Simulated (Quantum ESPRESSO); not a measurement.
**KOs3 (Pm-3m): faulty phonon inputs**

Aim: a sound run on KOs3 (Pm-3m), then inputs with one fault each.

Main program and level: Quantum ESPRESSO 7.5; DFT LDA, scalar-relativistic, plane waves, JTH PAW pseudopotentials.

This is a report of a sequence of runs, with most program output left out.

The structure was built from a prototype and need not be the compound's stable phase.

## 1. The structure

It takes space group Pm-3m (No. 221, cubic). Conventional cell: a = 3.980 Å, b = 3.980 Å, c = 3.980 Å, α = 90.00°, β = 90.00°, γ = 90.00°. K has 12 Os at 2.81 Å nearest. Os has 4 K at 2.81 Å and 8 Os at 2.81 Å nearest. Farther neighbours are not listed.

## 2. Self-consistent run for the response

The response is built on this ground state, so it is converged far tighter than an energy would need. Occupations are smeared.

The input, scf.in:

```
 &control
    calculation='scf',
    prefix='x',
    outdir='./tmp',
    pseudo_dir='./pseudo',
    tprnfor=.true.,
    tstress=.true.,
 /
 &system
    ibrav=0,
    nat=4,
    ntyp=2,
    ecutwfc=40.0,
    ecutrho=200.0,
    occupations='smearing',
    smearing='mv',
    degauss=0.02,
 /
 &electrons
    conv_thr=1.0d-12,
    mixing_beta=0.7,
    electron_maxstep=100,
 /
ATOMIC_SPECIES
 K      39.0983  K.upf
 Os    190.2300  Os.upf
CELL_PARAMETERS angstrom
     3.979881356    0.000000000    0.000000000
     0.000000000    3.979881356    0.000000000
     0.000000000    0.000000000    3.979881356
ATOMIC_POSITIONS crystal
 K      0.000000000   0.000000000   0.000000000
 Os     0.000000000   0.500000000   0.500000000
 Os     0.500000000   0.000000000   0.500000000
 Os     0.500000000   0.500000000   0.000000000
K_POINTS automatic
 6 6 6 0 0 0
```

Run with:

```
$ OMP_NUM_THREADS=1 mpirun -n 4 pw.x -nk 4 -in scf.in > scf.out
```

Run time: 7.8 s. Hardware: 4 MPI ranks of Arm Neoverse V2, shared host.

Numbers from this step:

```yaml
volume_per_atom: 15.76 Å³
pressure: -0.05700 GPa
gap_on_the_k_mesh: 0 eV
```

The cell stands at -0.057 GPa, close enough for phonons.

## 3. Zone-centre response

At q = 0 one unit cell holds all displacements; symmetry groups them into irreducible representations that are solved one by one. With smeared occupations no response to a homogeneous field can be asked.

The input, ph.in:

```
phonons
 &inputph
    prefix='x',
    outdir='./tmp',
    fildyn='g.dyn',
    tr2_ph=1.0d-18,
    alpha_mix(1)=0.4,
    nmix_ph=8,
 /
0.000000000000 0.000000000000 0.000000000000
```

Run with:

```
$ OMP_NUM_THREADS=1 mpirun -n 4 ph.x -nk 4 -in ph.in > ph.out
```

Wall time 2.2 min (4 MPI ranks); 8.9 min of CPU time.

Numbers from this step:

```
largest acoustic frequency at the zone centre before the sum rule : -0.4 cm⁻¹
highest optical zone-centre mode (no LO-TO term)                  : 310.4 cm⁻¹
lowest optical zone-centre mode                                   : -109.7 cm⁻¹
```

The acoustic modes at Γ come out as far as 0.4 cm⁻¹ from zero, where they should vanish, a small numerical error. The lowest optical mode is imaginary, 110i cm⁻¹, an instability at this level and on this k mesh.

## 4. Ground state: a potential file that isn't there

A fault is put into the input on purpose.

Edit scf.in of step 2 so:

```diff
@@ -19,8 +19,8 @@
  &electrons
-    conv_thr=1.0d-12,
+    conv_thr=1.0d-10,
     mixing_beta=0.7,
-    electron_maxstep=100,
+    electron_maxstep=60,
  /
 ATOMIC_SPECIES
- K      39.0983  K.upf
+ K      39.0983  K.UPF
  Os    190.2300  Os.upf
```

Run with:

```
$ OMP_NUM_THREADS=1 mpirun -n 4 pw.x -nk 4 -in scf.in > scf.out
```

It took 0.5 s on 4 MPI ranks.

The program refused the input: “Error in routine readpp (1): file ./pseudo/K.UPF not found”.

The fault: a potential file that isn't there.

File names are case-sensitive and are looked up in pseudo_dir.

## 5. Self-consistent run for the response: a cutoff typed in eV

Edit scf.in of step 4 so:

```diff
@@ -12,4 +12,4 @@
     ntyp=2,
-    ecutwfc=40.0,
-    ecutrho=200.0,
+    ecutwfc=544,
+    ecutrho=2720.0,
     occupations='smearing',
@@ -24,3 +24,3 @@
 ATOMIC_SPECIES
- K      39.0983  K.UPF
+ K      39.0983  K.upf
  Os    190.2300  Os.upf
```

It took 90 s on 4 MPI ranks.

The run was cut off at its time limit.

The fault: a cutoff typed in eV.

pw.x reads Rydberg, so the basis is 13.6 times higher in energy and about 50 times larger than meant.

## 6. What came out

```json
{"A potential file that isn't there (pw.x)": "refused: Error in routine readpp (1): file ./pseudo/K.UPF not found", "A cutoff typed in eV (pw.x)": "cut off at the time limit"}
```

An error message ends the chain for a potential file that isn't there. With a cutoff typed in eV the run met its time limit without a result.

[Host names and launcher messages were left out of these logs when they were recorded.]

[Logs are printed without paths, hosts, clocks, repeated set-up lines and the standing remarks that a program may print on its own settings, such as how far it seeks lower states.]

[Hosts, paths, dates, database ids (printed as entryN), source tags and the programs' standing remarks are cut or masked in the printed files.]
